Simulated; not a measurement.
# Simulated STM of Ir(100)-p(2x2)-Fe surface alloy, part 2 of 2

Wanted: filled- and empty-state images of Ir(100)-p(2x2)-Fe surface alloy.

Plane-wave DFT, PBE, built-in PAW (the session's first sound run).

So far, work function, upper face (eV): step 2 (relaxation) 5.30.

## (3) Images and spectra (continued)

Band density in the ca plane at fractional y = 0.500, with atoms of Ir and Fe within 0.2 Å of it.

Ten steps, logarithmic in the rise over the least value, from '0' (0.0 Å⁻³) to '9' (1.0 Å⁻³), each cell a mean:
```
00001100135555410002566664210000000000000000
00011111123553211101345543210000000000000000
00112211101221001110123332100000000000000000
00112211001111001111012221100000000000000000
00112211112332100111123321100000000000000000
00011111124554310011257642100000000000000000
00001000145555410001379842100000000000000000
00011100135555410001369742100000000000000000
00011111123443210111245531100000000000000000
00112221111221000111112221100000000000000000
00112211001111001110012222100000000000000000
00111211112442101100134433210000000000000000
00011111134554310002466554210000000000000000
00000000146566420003676665310000000000000000
```
Columns run along c (16.0 Å, from fractional 0.27 to 0.96 of the cell), rows up along a (5.4 Å). Atoms in or near the plane, at fractional coordinates: Ir at (0.45, 0.00), Ir at (0.45, 0.50), Ir at (0.62, 0.00), Fe at (0.62, 0.50).

By hand: a state at energy E under a flat barrier decays with κ = 0.512 √(barrier in eV) Å⁻¹. For the window at +0.1 V the mean barrier is 5.32 − (+0.05) = 5.27 eV, so κ = 1.18 Å⁻¹ for states at the zone centre; the fit gives 1.21 Å⁻¹. It is larger, as for states with momentum along the surface, which decay faster.

Over the biases and setpoints the corrugation runs from 0.17 to 0.37 Å.

## (4) A changed input

A run with a changed input: it repeats the earlier run that gave the images with kpoints.mp_grid.grid from [12, 12, 1] to [3, 3, 1]; its output block differs too.

The input, input.yaml:

```yaml
crystal:
  lattice:
    - [5.4305800795, 0.0, 0.0]
    - [0.0, 5.4305800795, 0.0]
    - [0.0, 0.0, 23.06]
  atoms:
    - { symbol: Ir, position: [0.25, 0.25, 0.3686036427] }
    - { symbol: Ir, position: [0.25, 0.75, 0.3686036427] }
    - { symbol: Ir, position: [0.75, 0.25, 0.3686036427] }
    - { symbol: Ir, position: [0.75, 0.75, 0.3686036427] }
    - { symbol: Ir, position: [0.0, 0.0, 0.4518647008] }
    - { symbol: Ir, position: [0.0, 0.5, 0.4518647008] }
    - { symbol: Ir, position: [0.5, 0.0, 0.4518647008] }
    - { symbol: Ir, position: [0.5, 0.5, 0.4518647008] }
    - { symbol: Ir, position: [0.2510864707, 0.2510864707, 0.5372968434] }
    - { symbol: Ir, position: [0.2510864707, 0.7489135293, 0.5372968434] }
    - { symbol: Ir, position: [0.7489135293, 0.2510864707, 0.5372968434] }
    - { symbol: Ir, position: [0.7489135293, 0.7489135293, 0.5372968434] }
    - { symbol: Ir, position: [0.0, 0.0, 0.6171607188] }
    - { symbol: Ir, position: [0.0, 0.5, 0.6168881856] }
    - { symbol: Ir, position: [0.5, 0.0, 0.6168881856] }
    - { symbol: Fe, position: [0.5, 0.5, 0.6177659684], spin: 3.0 }
magnetization:
  spin_polarized: true
kpoints:
  mp_grid: { grid: [3, 3, 1] }
hamiltonian:
  xc: pbe
scf:
  occupations: { method: fermi_dirac, width: 0.05 }
  convergence: { dr2_threshold: 1.0e-09 }
  n_extra_bands: 31
efield:
  axis: 3
  dipole_correction: true
  ramp_position: 0.97
  ramp_width: 0.06
output:
  band_densities: [{ e_range: [-0.5, 0] }, { e_range: [0, 0.5] }]
  write_potential: true
  write_density: true
  volumetric_format: npy
```

The run is started by

```bash
dft run input.yaml --threads 4 --pin off --max-ram 12288MiB --backend cpu --events-out ev --progress --plain --runs-dir out
```

The job ended after 25 s (4 threads of AMD EPYC 9R14 (Zen 4), shared host; peak memory 2.6 GiB; 92 s of CPU time).

```
                                                     quantity  this run  earlier run  difference
                               work function, upper face (eV)     5.374        5.321       0.053
                               work function, lower face (eV)     5.633        5.575       0.057
                                dipole along the normal (e·Å)   0.04212      0.04140      7.1e-4
                                            total moment (μB)     2.395        3.530        -1.1
                               decay constant at -0.5 V (Å⁻¹)     1.246        1.253     -0.0063
               corrugation at -0.5 V, setpoint from 3.5 Å (Å)    0.1952       0.3718       -0.18
corrugation at -0.5 V, setpoint from 3.5 Å, polarised tip (Å)    0.1511       0.3686       -0.22
                               decay constant at +0.5 V (Å⁻¹)     1.184        1.220      -0.036
               corrugation at +0.5 V, setpoint from 3.5 Å (Å)    0.2880       0.2119       0.076
```

What moves beyond 0.01 in its unit (for the dipole 0.5 % and 5e-5 e·Å, for corrugations under 0.1 Å a tenth of their size): total moment (-1.14 μB), corrugation at -0.5 V, setpoint from 3.5 Å, polarised tip (-0.217 Å), corrugation at -0.5 V, setpoint from 3.5 Å (-0.177 Å), corrugation at +0.5 V, setpoint from 3.5 Å (+0.0761 Å) and work function, lower face (+0.0571 eV), among others.

The change shows in the results, which are not taken further.

## (5) Varying the input

An input spoilt on purpose, to show how the run answers: it repeats the earlier run that gave the images with scf.occupations from method: fermi_dirac, width: 0.05 removed, and scf.max_iter set to 100; its output block differs too.

Changes to input.yaml since step 4:

```diff
@@ -25,3 +25,3 @@
 kpoints:
-  mp_grid: { grid: [3, 3, 1] }
+  mp_grid: { grid: [12, 12, 1] }
 hamiltonian:
@@ -29,5 +29,5 @@
 scf:
-  occupations: { method: fermi_dirac, width: 0.05 }
   convergence: { dr2_threshold: 1.0e-09 }
   n_extra_bands: 31
+  max_iter: 100
 efield:
```

Run time: 0.03 s. Hardware: 4 threads; peak memory 0.032 GiB.

The input was rejected at the start.

The program's message: “Error: YAML parse error: `scf.occupations.method` is required: fixed only where the cell keeps a band gap throughout the run, explicit beside scf.occupations.values (under evaluate: without them), els …”

The fault put into the input: no occupation method.

## (6) Outcome

| Property | Result |
| --- | --- |
| work function | 5.32 eV |
| filled states, sample bias -0.1 V, setpoint the mean density at 3.5 Å | corrugation 0.29 Å, highest over Ir |
| filled states, sample bias -0.5 V, setpoint the mean density at 3.5 Å | corrugation 0.37 Å, highest over Ir |
| filled states, sample bias -1 V, setpoint the mean density at 3.5 Å | corrugation 0.33 Å, highest over Ir |
| empty states, sample bias +0.1 V, setpoint the mean density at 3.5 Å | corrugation 0.17 Å, highest over Ir |
| empty states, sample bias +0.5 V, setpoint the mean density at 3.5 Å | corrugation 0.21 Å, highest over Ir |
| empty states, sample bias +1 V, setpoint the mean density at 3.5 Å | corrugation 0.17 Å, highest over Ir |

**Reading.** The bright spots lie over Ir in the filled states and over Ir in the empty states, with corrugations from 0.17 to 0.37 Å. Between 3 and 5 Å the density falls as exp(−2κz) with κ from 1.17 to 1.28 Å⁻¹, so the current drops by a factor of 10 to 13 per ångström. A spin-polarised tip changes the corrugation; over all biases run the largest change is from 0.17 to 0.13 Å. Windows of 0.1 eV or less hold few states of the mesh, so their images are sensitive to sampling. The Tersoff-Hamann model takes an s-wave tip and leaves out forces between tip and sample. The in-plane cell was held at the value typed in, not relaxed. The magnetic order is the one reached from the typed start; other orders were not compared. Spin-orbit coupling is left out, which matters for the bands of elements this heavy.

[Logs are printed without paths, hosts, clocks, repeated set-up lines and the standing remarks that a program may print on its own settings, such as how far it seeks lower states.]

[Hosts, paths, dates, database ids (printed as entryN), source tags and the programs' standing remarks are cut or masked in the printed files.]
